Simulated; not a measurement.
Entries from a set of simulations; values are calculated unless marked as measured.

```json
{"subject": "Simulated STM of Ni(110)-(1x2) missing row", "lattice_ang": [[7.04, 0.0, 0.0], [0.0, 2.489, 0.0], [0.0, 0.0, 21.978]], "atoms": [["Ni", 0.0, 0.0, 0.3867], ["Ni", 0.5, 0.0, 0.3867], ["Ni", 0.25, 0.5, 0.4434], ["Ni", 0.75, 0.5, 0.4434], ["Ni", 0.0, 0.0, 0.4977], ["Ni", 0.5, 0.0, 0.4994], ["Ni", 0.2547, 0.5, 0.5551], ["Ni", 0.7453, 0.5, 0.5551], ["Ni", 0.0, 0.0, 0.6045]], "method": "plane-wave DFT, PBE-D3(BJ), built-in PAW; Tersoff-Hamann images (and 1 further level or step)", "program": "unnamed code", "settings_of_one_run": "cutoff 420 eV, 10×24×1 k-mesh, Fermi-Dirac occupations, smearing width 0.05 eV, collinear spin, surface Ni(110)-(1x2) missing row, biases (-0.05, -0.4, -1.2, 0.05, 0.4, 1.2) V, heights (3, 4.5) Å, starting moments 0.7 0.7 0.7 0.7 0.7 0.7 0.7 0.7 0.7 μB", "cost": "4 runs, 20 min in all on 4 threads of Arm Neoverse V2, shared host (the runs of this entry)", "notes": "The run is spin-polarised, with a total moment of 6.45 μB a cell (absolute 7.33). The program’s warnings: xc potential rough in thin density. Windows of 0.1 eV or less hold few states of the mesh, so their images are sensitive to sampling. The in-plane cell was held at the value typed in, not relaxed.", "results": {"work_function": "4.69 eV", "filled_states_sample_bias_minus_0p05_v_setpoint_the_mean_density_at_3_a": "corrugation 0.92 Å, highest over Ni", "filled_states_sample_bias_minus_0p05_v_setpoint_the_mean_density_at_4p5_a": "corrugation 0.62 Å, highest over Ni", "filled_states_sample_bias_minus_0p4_v_setpoint_the_mean_density_at_3_a": "corrugation 1.3 Å, highest over Ni", "filled_states_sample_bias_minus_0p4_v_setpoint_the_mean_density_at_4p5_a": "corrugation 0.87 Å, highest over Ni", "filled_states_sample_bias_minus_1p2_v_setpoint_the_mean_density_at_3_a": "corrugation 1.3 Å, highest over Ni", "filled_states_sample_bias_minus_1p2_v_setpoint_the_mean_density_at_4p5_a": "corrugation 0.85 Å, highest 1.0 Å off the nearest upper atom (Ni)", "empty_states_sample_bias_plus_0p05_v_setpoint_the_mean_density_at_3_a": "corrugation 1.0 Å, highest over Ni", "empty_states_sample_bias_plus_0p05_v_setpoint_the_mean_density_at_4p5_a": "corrugation 0.69 Å, highest over Ni", "empty_states_sample_bias_plus_0p4_v_setpoint_the_mean_density_at_3_a": "corrugation 1.3 Å, highest over Ni", "empty_states_sample_bias_plus_0p4_v_setpoint_the_mean_density_at_4p5_a": "corrugation 0.84 Å, highest over Ni", "empty_states_sample_bias_plus_1p2_v_setpoint_the_mean_density_at_3_a": "corrugation 1.1 Å, highest over Ni", "empty_states_sample_bias_plus_1p2_v_setpoint_the_mean_density_at_4p5_a": "corrugation 0.73 Å, highest over Ni"}}
```

[Logs are printed without paths, hosts, clocks, repeated set-up lines and the standing remarks that a program may print on its own settings, such as how far it seeks lower states.]

[Hosts, paths, dates, database ids (printed as entryN), source tags and the programs' standing remarks are cut or masked in the printed files.]
